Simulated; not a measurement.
**A ladder of settings on random alloy of the zinc-blende AlAs-InAs line, x = 0.125 (64 atoms)**

One fixed geometry of random alloy of the zinc-blende AlAs-InAs line, x = 0.125 (64 atoms) is solved on a ladder of settings. A setting counts as converged where the r.m.s. difference of forces stays under 1 % of the r.m.s. force.

Calculated with an electronic-structure code; Kohn-Sham DFT, PBE, PAW (set soft_2), plane waves.

### Step 1. The starting structure

The cell holds 64 atoms: 28 Al, 32 As and 4 In. Its edges and angles: a = 11.575 Å, b = 11.575 Å, c = 11.575 Å, α = 90.0°, β = 90.0°, γ = 90.0°. It derives from AlAs (zinc-blende AlAs-InAs) and InAs, repeated 2×2×2. Zinc-blende AlAs-InAs: 64 atoms, 4 of 32 Al sites given to In at random, cell and internal coordinates interpolated linearly between the end members (Vegard's rule); not relaxed, displaced by a Gaussian of 0.02 Å. Lattice constants are starting values near those of PBE.

Limits known from the start: The host structure and its lattice constant were typed by rule, without a check against the phase diagram. The Brillouin zone is sampled at Γ only, in a cell whose shortest periodic width is 12 Å.

### Step 2. Plane-wave single point

The first run fixes the reference, at a cutoff of 420 eV.

Input file input.yaml:

```yaml
crystal:
  lattice:
    - [11.575, 0.0, 0.0]
    - [0.0, 11.575, 0.0]
    - [0.0, 0.0, 11.575]
  atoms:
    - { symbol: Al, position: [0.00281, 0.99894, 0.99909] }
    - { symbol: As, position: [0.12315, 0.1265, 0.12102] }
    - { symbol: Al, position: [0.00301, 0.24868, 0.25055] }
    - { symbol: As, position: [0.12457, 0.37753, 0.37144] }
    - { symbol: Al, position: [0.24944, 0.99934, 0.25196] }
    - { symbol: As, position: [0.3731, 0.1247, 0.37348] }
    - { symbol: Al, position: [0.25007, 0.25101, 0.9981] }
    - { symbol: As, position: [0.37698, 0.37656, 0.12587] }
    - { symbol: Al, position: [0.00156, 0.99882, 0.49979] }
    - { symbol: As, position: [0.12338, 0.12454, 0.62592] }
    - { symbol: Al, position: [0.9988, 0.24931, 0.74881] }
    - { symbol: As, position: [0.12354, 0.37384, 0.87498] }
    - { symbol: Al, position: [0.24807, 0.00041, 0.75287] }
    - { symbol: As, position: [0.37628, 0.12467, 0.87347] }
    - { symbol: Al, position: [0.24871, 0.25292, 0.50009] }
    - { symbol: As, position: [0.3739, 0.37533, 0.62863] }
    - { symbol: Al, position: [0.00021, 0.50107, 0.00052] }
    - { symbol: As, position: [0.12439, 0.62303, 0.1244] }
    - { symbol: Al, position: [0.99964, 0.75101, 0.25145] }
    - { symbol: As, position: [0.12661, 0.87549, 0.37653] }
    - { symbol: In, position: [0.2487, 0.50216, 0.25089] }
    - { symbol: As, position: [0.37448, 0.62584, 0.37487] }
    - { symbol: Al, position: [0.25196, 0.75263, 0.00378] }
    - { symbol: As, position: [0.37259, 0.8725, 0.12413] }
    - { symbol: Al, position: [0.00028, 0.50151, 0.50055] }
    - { symbol: As, position: [0.12151, 0.62447, 0.62643] }
    - { symbol: Al, position: [0.0004, 0.75132, 0.74962] }
    - { symbol: As, position: [0.12465, 0.87532, 0.87571] }
    - { symbol: In, position: [0.25034, 0.50021, 0.74884] }
    - { symbol: As, position: [0.37565, 0.62521, 0.87695] }
    - { symbol: Al, position: [0.25207, 0.75032, 0.49935] }
    - { symbol: As, position: [0.3739, 0.87573, 0.62513] }
    - { symbol: Al, position: [0.49941, 8.0e-05, 0.99893] }
    - { symbol: As, position: [0.62621, 0.12423, 0.12712] }
    - { symbol: Al, position: [0.5007, 0.25103, 0.24811] }
    - { symbol: As, position: [0.62529, 0.37628, 0.37335] }
    - { symbol: Al, position: [0.74954, 6.0e-05, 0.24763] }
    - { symbol: As, position: [0.87554, 0.12646, 0.37351] }
    - { symbol: Al, position: [0.75061, 0.24773, 0.99993] }
    - { symbol: As, position: [0.87221, 0.37694, 0.12571] }
    - { symbol: Al, position: [0.49996, 0.99866, 0.5022] }
    - { symbol: As, position: [0.6284, 0.12179, 0.62714] }
    - { symbol: In, position: [0.50281, 0.25058, 0.74793] }
    - { symbol: As, position: [0.62649, 0.37469, 0.87396] }
    - { symbol: Al, position: [0.74787, 0.00095, 0.75137] }
    - { symbol: As, position: [0.87392, 0.1259, 0.87302] }
    - { symbol: In, position: [0.75139, 0.25008, 0.49968] }
    - { symbol: As, position: [0.87482, 0.3765, 0.6263] }
    - { symbol: Al, position: [0.50091, 0.50024, 0.00013] }
    - { symbol: As, position: [0.62607, 0.6254, 0.12618] }
    - { symbol: Al, position: [0.49946, 0.74579, 0.25179] }
    - { symbol: As, position: [0.62878, 0.87576, 0.37483] }
    - { symbol: Al, position: [0.74976, 0.49979, 0.25003] }
    - { symbol: As, position: [0.87306, 0.62411, 0.37328] }
    - { symbol: Al, position: [0.75043, 0.74949, 0.00086] }
    - { symbol: As, position: [0.8747, 0.8767, 0.12537] }
    - { symbol: Al, position: [0.50379, 0.49672, 0.49888] }
    - { symbol: As, position: [0.62656, 0.62937, 0.62457] }
    - { symbol: Al, position: [0.50008, 0.74961, 0.7523] }
    - { symbol: As, position: [0.6245, 0.87618, 0.87445] }
    - { symbol: Al, position: [0.7478, 0.50054, 0.75087] }
    - { symbol: As, position: [0.87723, 0.62481, 0.87393] }
    - { symbol: Al, position: [0.75097, 0.75042, 0.50048] }
    - { symbol: As, position: [0.87487, 0.877, 0.62564] }
kpoints:
  mp_grid: { grid: [1, 1, 1] }
hamiltonian:
  xc: pbe
scf:
  occupations: { method: gaussian, width: 0.025 }
output:
  forces: true
  stress: true
  populations: true
  dos:
    method: { smearing: { sigma: 0.15 } }
    de: 0.1
    projected: { site_lists: { Al: [Al], As: [As], In: [In] } }
  eigenvalues: true
  write_density: true
  write_potential: true
  volumetric_format: npy
```

Started as:

```console
$ dft run input.yaml --threads 4 --pin off --max-ram 8192MiB --backend cpu --events-out ev --progress --plain --runs-dir out
```

Numbers of over 12 decimals in the logs are rounded to 6 here.

What it wrote:

```text
Engine: dft, aarch64-unknown-linux-gnu
Pseudopotentials: kind: paw
Pseudopotential: Al, paw, valence charge 3, recommended cutoff 420 eV (normal), Al.paw
Pseudopotential: As, paw, valence charge 15, recommended cutoff 420 eV (normal), As.paw
Pseudopotential: In, paw, valence charge 13, recommended cutoff 420 eV (normal), In.paw
[... 5 lines on functional and potentials left out ...]
Crystal: 64 atoms, lattice volume = 1550.826 Å³
Basis set: ecut = 420 eV, 30551 PW (Γ), exchange–correlation on 160×160×160 points (8 copies of the dense FFT grid, shifted against one another)
Bands: 372, of which v1, the nominal top of the filled ones, is band 308 counted from 1 (307 counted from 0)
Symmetry: 1 space group operations
Space group: P1 (ITA 1), of the structure as read, at distance tolerance 1.2e-4 Å
k-points: 1
[... 7 lines on functional and potentials left out ...]
Initial density: superposition of atomic densities (neutral atoms: chi_scale 0, normalization atom), corrected by the library's trained network
Initial wavefunctions: pseudopotential atomic-orbital guess
Functional: x = pbe(κ = 0.804, μ = 0.219515), c = pbe(β = 0.066725)
SCF iter   1: F=—  HF=-192860.909779 eV  |F-HF|=—  |Δ(HF+E_count)|=         —  Δρ=7.03e-4  dr2=1.24e-2  ethr=1.77e-3  ⟨swp⟩=6.0  Hψ=1428  notcnv=0  defer=6
preconditioner: auto → Resta (q_TF=auto, 2.339 Å⁻¹)  ε∞=3.9  [insulator: Δε(μ)=1.364 eV  Ē_g=9.523 eV  σ=0.025 eV  W_gap=1.00  n_scr=340 (ndim 8)  ℏωp=16.2 eV  f_vac=0.018  D(μ)=0.00/eV (n_scr^D=0)  ε∞_Penn≈3.9]
SCF iter   2: F=—  HF=-192860.902971 eV  |F-HF|=—  |Δ(HF+E_count)|=   6.81e-3  Δρ=4.29e-4  dr2=3.10e-3  ethr=2.01e-6  ⟨swp⟩=2.0  Hψ=736  notcnv=0  defer=47
SCF iter   3: F=—  HF=-192860.904333 eV  |F-HF|=—  |Δ(HF+E_count)|=   1.36e-3  Δρ=1.30e-4  dr2=3.74e-4  ethr=5.04e-7  ⟨swp⟩=2.0  Hψ=624  notcnv=0  defer=47
SCF iter   4: F=—  HF=-192860.904023 eV  |F-HF|=—  |Δ(HF+E_count)|=   3.10e-4  Δρ=5.54e-5  dr2=5.93e-5  ethr=6.07e-8  ⟨swp⟩=2.0  Hψ=624  notcnv=0  defer=47
SCF iter   5: F=—  HF=-192860.905744 eV  |F-HF|=—  |Δ(HF+E_count)|=   1.72e-3  Δρ=1.33e-5  dr2=4.11e-6  ethr=9.62e-9  ⟨swp⟩=2.0  Hψ=624  notcnv=0  defer=47
SCF iter   6: F=—  HF=-192860.905746 eV  |F-HF|=—  |Δ(HF+E_count)|=   2.54e-6  Δρ=3.99e-6  dr2=4.11e-7  ethr=6.68e-10  ⟨swp⟩=2.0  Hψ=624  notcnv=0  defer=47
SCF iter   7: F=-192860.905747 eV  HF=-192860.905747 eV  |F-HF|=2.56e-8  |Δ(HF+E_count)|=   3.72e-7  Δρ=1.58e-6  dr2=6.93e-8  ethr=1.62e-11  ⟨swp⟩=15.0  Hψ=2882  notcnv=0
SCF 1 converged in 7 iterations: F = -192860.905747 eV  dr2 = 6.93e-8
  greatest PAW one-centre occupation: 0.999 electrons in one spin orbital (limit 2), on the As atom at site 15 (counted from 0), in its partial waves of l = 2
SCF converged after 7 iterations
Free energy (F): -192860.905747 eV
Harris-Foulkes:  -192860.905747 eV  (|F-HF|=2.56e-8)
Internal energy: -192860.905747 eV  (E = F + TS)
E sigma→0 (E₀):  -192860.905747 eV
Fermi energy:    6.921700 eV
--- Per-component energies (eV) ---
  E_band       = -8929.415425
  E_kinetic    = 4918.355278
  E_local      = -75725.800270  (includes V_loc(G=0)·N_el)
  E_nonlocal   = -19696.018535
  E_hartree    = 39617.526701
  E_xc         = -4498.342163
  E_vxc        = -3732.570902  (∫ρ·V_xc dr)
  E_paw        = -88453.812501  (= ΣΔE_a)
  E_vpaw       = 6071.551928  (= ΣTr[D̂ρ^β])
  E_aug_tail   = 0.000333  (compensation charges beyond the density's cutoff)
  E_ewald      = -49022.814589
  E_smearing   = -0.000000  (= −TS)
  E_closure    = -0.000000  (closes the sum)
  Σ components = -192860.905747   (vs F -192860.905747, Δ=0.00e0)
--- Forces (eV/Å), atoms counted from 1 ---
  atom   1  Al    -0.45588193     0.16304237    -0.04303308
  atom   2  As     0.37362226    -0.15938462     0.34132546
  atom   3  Al    -0.38497363     0.17820229    -0.23741220
  atom   4  As    -0.93345847    -1.08529734     1.37692118
  atom   5  Al    -0.10163517     0.11109309    -0.41846614
  atom   6  As     0.26996625     0.17674139     0.25661250
  atom   7  Al     0.15552135    -0.03079582     0.08819794
  atom   8  As     0.56461828    -0.83762056    -0.92776229
  atom   9  Al    -0.23689092     0.18874690    -0.02092097
  atom  10  As     0.18170072     0.10292743    -0.11002522
  atom  11  Al    -0.00806717     0.11622298     0.08862976
  atom  12  As    -0.71133617    -0.64591524     0.71414093
  atom  13  Al     0.12051101     0.01401121    -0.20718017
  atom  14  As    -0.84662367    -0.65505291     0.88823635
[...]
atom  63  Al     0.17209647     0.12606025    -0.09969095
  atom  64  As     0.00952849    -0.08764231     0.00126101
  max |Σ_I F_I| component: 4.33e-6 eV/Å
--- Stress (GPa, compression-positive) ---
        0.426349       0.026485      -0.060693
        0.026484       0.423760       0.107463
       -0.060693       0.107463       0.395027
  P = ⅓ Tr σ = 0.4150 GPa (4.150 kbar)
--- Band table (eV) ---
  k-point 0: bands = ["-28.3760", "-28.3716", "-28.3517", "-28.3441", [... 356 levels ...], "11.3397", "11.3727", "11.4214", "11.4276", "11.4751", "11.4976", "11.5665", "11.5750", "11.5950", "11.6087", "11.6196", "11.6237"]
--- Löwdin populations: 64 sites ---
  site symbol       q [e]
     0     Al      2.5893
     1     As     15.3595
     2     Al      2.5911
[...]
63     As     15.3603
  spilling = 0.002554 (of n_electrons = 616.000000)
```

Elapsed: 17 s, on 4 threads of Arm Neoverse V2, shared host; peak memory 1.9 GiB.

Read from the output:

* free energy: -192860.9057 eV
* free energy per atom: -3013.4517 eV/atom
* SCF cycles: 7
* pressure: 0.415 GPa
* r.m.s. force component: 0.4613 eV/Å
* longest force: 2.322 eV/Å
* Fermi energy: 6.922 eV
* gap (highest filled to lowest empty level): 1.366 eV
* spilling of the projection: 0.002554

The r.m.s. force component of 0.46 eV/Å and the pressure of 0.42 GPa set the scale for the differences below.

### Step 3. Support functions medium

With localised support functions most steps grow linearly with size, though the diagonalisation grows faster unless the density matrix is cut; this run measures error and cost at this size.

This step: Kohn-Sham DFT, PBE, PAW (set soft_2), localised support functions (medium).

input.yaml, the sections that differ from step 2:

```yaml
scf:
  occupations: { method: gaussian, width: 0.025 }
  eigensolver: { kind: { support_functions: { accuracy: medium } } }
  max_iter: 150
output:
  forces: true
  stress: true
  populations: true
  dos:
    method: { smearing: { sigma: 0.15 } }
    de: 0.1
    projected: { site_lists: { Al: [Al], As: [As], In: [In] } }
# crystal, kpoints, hamiltonian: as in step 2
```

What it wrote:

```text
Warning: scf.eigensolver.kind.support_functions: disabling space-group detection — the functions' gradient is summed over unrotated k-points, so no spatial operation reduces the k-mesh or symmetrises the density; time reversal is kept, so that k and −k are solved as one point where they differ and the mesh holds both, and exact exchange and, on two spinor components, a DFT+U term hold to it where the run has them: [...]
settings of this run that can trade accuracy for cost: scf.eigensolver.kind.support_functions [...]
[...]
Crystal: 64 atoms, lattice volume = 1550.826 Å³
Basis set: ecut = 420 eV, 30551 PW (Γ), exchange–correlation on 160×160×160 points (8 copies of the dense FFT grid, shifted against one another)
Bands: 370, of which v1, the nominal top of the filled ones, is band 308 counted from 1 (307 counted from 0)
Symmetry: 1 space group operations
k-points: 1
[...]
SCF iter   1: F=—  HF=-192837.609577 eV  |F-HF|=—  |Δ(HF+E_count)|=         —  Δρ=3.11e-2  dr2=1.41e1  ethr=1.00e-1
[...]
SCF iter  12: F=—  HF=-192860.924803 eV  |F-HF|=—  |Δ(HF+E_count)|=   2.99e-3  Δρ=9.72e-6  dr2=2.09e-6  ethr=8.05e-10  κ⁻¹=4.2e-6(r=7)
SCF iter  13: F=-192860.926109 eV  HF=-192860.926109 eV  |F-HF|=3.36e-7  |Δ(HF+E_count)|=   1.31e-3  Δρ=6.89e-6  dr2=1.23e-6  ethr=3.40e-10
SCF 1 converged in 13 iterations: F = -192860.950515 eV  dr2 = 1.23e-6
[...]
output.dos: on the support functions the solved levels are converged up to 3.381 eV from the Fermi level, so that the curves end at 2.548 eV, below the run's highest bands: a larger scf.n_extra_bands or scf.max_iter (beside forces or a stress its default or more) can extend them
SCF converged after 13 iterations
Stability not checked: this state was not tested for a lower state beside it, because the mixer in use, unlike msr1, does not test its closes by its own steps (another_mixer; see scf.mixing.algorithm and scf.lower_state_search)
Free energy (F): -192860.950515 eV
[...]
Internal energy: -192860.950515 eV  (E = F + TS)
E sigma→0 (E₀):  -192860.950515 eV
Fermi energy:    6.921995 eV
[...]
Σ components = -192860.950515   (vs F -192860.950515, Δ=0.00e0)
--- Forces (eV/Å), atoms counted from 1 ---
  atom   1  Al    -0.45598380     0.16318306    -0.04326138
  atom   2  As     0.37362698    -0.15930701     0.34126649
  atom   3  Al    -0.38459328     0.17840374    -0.23729247
  atom   4  As    -0.93476649    -1.08503253     1.37661705
[...]
atom  64  As     0.00928293    -0.08784557     0.00124953
  max |Σ_I F_I| component: 2.71e-3 eV/Å
--- Stress (GPa, compression-positive) ---
        0.433810       0.026267      -0.060816
        0.026266       0.431057       0.107496
       -0.060815       0.107497       0.402288
  P = ⅓ Tr σ = 0.4224 GPa (4.224 kbar)
--- Band table (eV) ---
[...]
guard bands above this table: 27 of the run's 370 bands (output.publish_guard_bands: true publishes all)
--- Löwdin populations: 64 sites ---
  site symbol       q [e]
     0     Al      2.5891
     1     As     15.3596
     2     Al      2.5909
[...]
63     As     15.3604
  spilling = 0.002555 (of n_electrons = 616.000000)
[...]
```

It took 99 s on 4 threads; peak memory 2.6 GiB; 6.4 min of CPU time.

The program notes that the band table was not solved further than the SCF left it and it switched symmetry off.

Keys that differ from the reference: support_functions.accuracy = "medium" and scf.max_iter = 150.

Forces differ from the reference by 0.26 meV/Å r.m.s., 0.056 % of their size, well within a tolerance of 1 %; the energy by -0.70 meV/atom. It took 99 s and 13 cycles; the reference's time can't be set against it, since the two runs asked for unlike analyses. The two runs also began from different starting densities, which bears on cycles and time.

### Step 4. Cutoff 200 eV

A lower cutoff means fewer plane waves; the question is what that does to the forces. It goes from 420 to 200 eV.

This step: Kohn-Sham DFT, PBE, PAW (set soft_2), plane waves.

input.yaml, the sections that differ from step 3:

```yaml
scf:
  occupations: { method: gaussian, width: 0.025 }
output:
  forces: true
  stress: true
  populations: true
  dos:
    method: { smearing: { sigma: 0.15 } }
    de: 0.1
    projected: { site_lists: { Al: [Al], As: [As], In: [In] } }
  eigenvalues: true
basis:
  ecutwfc: "200 eV"
# crystal, kpoints, hamiltonian: as in step 3
```

What it wrote:

```text
Warning: basis.ecutwfc = 200 eV is below the records' recommended 420 eV, and the density's cutoff is lower with it unless basis.ecutrho_ratio is high enough to keep the records' density cutoff: compare with a run at a higher cutoff
[...]
Crystal: 64 atoms, lattice volume = 1550.826 Å³
Basis set: ecut = 200 eV, 9939 PW (Γ), exchange–correlation on 108×108×108 points (8 copies of the dense FFT grid, shifted against one another)
Bands: 372, of which v1, the nominal top of the filled ones, is band 308 counted from 1 (307 counted from 0)
Symmetry: 1 space group operations
[...]
k-points: 1
[...]
SCF iter   1: F=—  HF=-192706.468630 eV  |F-HF|=—  |Δ(HF+E_count)|=         —  Δρ=2.67e-2  dr2=5.38e0  ethr=1.77e-3  ⟨swp⟩=6.0  Hψ=1243  notcnv=0  defer=22
[...]
SCF iter   9: F=-192671.378939 eV  HF=-192671.378939 eV  |F-HF|=1.09e-8  |Δ(HF+E_count)|=   1.83e-7  Δρ=7.92e-7  dr2=2.83e-8  ethr=1.62e-11  ⟨swp⟩=11.0  Hψ=1354  notcnv=0
SCF 1 converged in 9 iterations: F = -192671.378939 eV  dr2 = 2.83e-8
[...]
SCF converged after 9 iterations
Free energy (F): -192671.378939 eV
[...]
Internal energy: -192671.378939 eV  (E = F + TS)
E sigma→0 (E₀):  -192671.378939 eV
Fermi energy:    6.765615 eV
[...]
--- Forces (eV/Å), atoms counted from 1 ---
  atom   1  Al    -0.48941369     0.17270967    -0.04761236
  atom   2  As     0.39527301    -0.18751504     0.36416635
  atom   3  Al    -0.40749882     0.20076426    -0.25710629
  atom   4  As    -0.85767173    -1.02462474     1.31292727
  atom   5  Al    -0.10636755     0.12386044    -0.45132669
  atom   6  As     0.26912726     0.17417605     0.26512034
  atom   7  Al     0.17416729    -0.02271000     0.09494516
  atom   8  As     0.52761102    -0.83212783    -0.90742877
  atom   9  Al    -0.25635437     0.20255847    -0.02288619
  atom  10  As     0.18726079     0.10319443    -0.13707923
  atom  11  Al    -0.00854599     0.12381488     0.08900266
  atom  12  As    -0.69594670    -0.61673313     0.69444450
  atom  13  Al     0.13095947     0.01149963    -0.22722551
  atom  14  As    -0.81765050    -0.61201765     0.87920724
[...]
atom  63  Al     0.18294387     0.13129449    -0.10336033
  atom  64  As     0.03167139    -0.10420273     0.00012215
  max |Σ_I F_I| component: 1.28e-4 eV/Å
--- Stress (GPa, compression-positive) ---
        1.425930       0.051236      -0.082785
        0.051235       1.411376       0.124893
       -0.082785       0.124893       1.419649
  P = ⅓ Tr σ = 1.4190 GPa (14.190 kbar)
--- Band table (eV) ---
[...]
--- Löwdin populations: 64 sites ---
  site symbol       q [e]
     0     Al      2.5159
     1     As     15.4239
     2     Al      2.5174
[...]
63     As     15.4248
  spilling = 0.003128 (of n_electrons = 616.000000)
```

Wall time 7.9 s (4 threads); peak memory 0.88 GiB; 29 s of CPU time.

The program notes that the cutoff lies under the one recommended for these potentials.

Forces differ from the reference by 32 meV/Å r.m.s., 6.9 % of their size, far over a tolerance of 1 %; the energy by +2961 meV/atom, the pressure by +1.0 GPa and the gap by -0.16 eV. The setting is coarser than the default on purpose.

(Part 1 of 3 ends here.)

[Logs are printed without paths, hosts, clocks, repeated set-up lines and the standing remarks that a program may print on its own settings, such as how far it seeks lower states.]

[Hosts, paths, dates, database ids (printed as entryN), source tags and the programs' standing remarks are cut or masked in the printed files.]
